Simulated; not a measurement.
Entries from a set of simulations; values are calculated unless marked as measured.

**NaCr3, from a guessed structure to a relaxed one**

It takes space group P4/mmm (No. 123, tetragonal). The conventional cell has a = 4.165 Å, b = 4.165 Å, c = 4.199 Å, α = 90.00°, β = 90.00°, γ = 90.00°. Nearest to Cr lie 4 Na at 2.95 Å and 8 Cr at 2.96 Å. Nearest to Cr lie 8 Cr at 2.95 to 2.96 Å and 4 Na at 2.96 Å. Nearest to Na lie 12 Cr at 2.95 to 2.96 Å. Farther neighbours are not listed.

```
method               : DFT, PBEsol, plane-wave PAW, files of the set soft_1, scalar-relativistic, ferromagnetic start, cell and ions relaxed at zero pressure; PAW set soft_1 (and 1 further level or step)
program              : unnamed code
settings of one run  : cutoff 420 eV, 6×6×7 k-mesh, Fermi-Dirac occupations, smearing width 0.05 eV, collinear spin, PAW set soft 1, starting moments 3 3 3 0 μB
cost                 : 2 runs, 21 s in all on 4 threads of Intel Xeon Platinum 8375C at 2.90GHz (Ice Lake), shared host (the runs of this entry)
notes                : In doubt: warnings of the run leave room for a lower electronic state, so energies may not be the lowest and differences between runs may mislead. The run is spin-polarised, with a total moment of 11.95 μB a cell (absolute 11.95). The program’s warnings: other magnetic order. Bands cross the Fermi level, so it is a metal or semimetal at this level. The program estimates, without running it, that another magnetic order lies lower than the one relaxed here.
space group, relaxed : P4/mmm
conventional cell    : a = 4.165, b = 4.165, c = 4.199 Å; α = 90.0°, β = 90.0°, γ = 90.0°
volume per atom      : 18.21 Å³ (guess 17.94)
total moment         : 11.95 μB in the cell of 4 atoms
```

NaCr3 relaxes to P4/mmm with a = 4.165, b = 4.165 and c = 4.199 Å. The guessed volume was 2 % too small.

[Logs are printed without paths, hosts, clocks, repeated set-up lines and the standing remarks that a program may print on its own settings, such as how far it seeks lower states.]

[Hosts, paths, dates, database ids (printed as entryN), source tags and the programs' standing remarks are cut or masked in the printed files.]
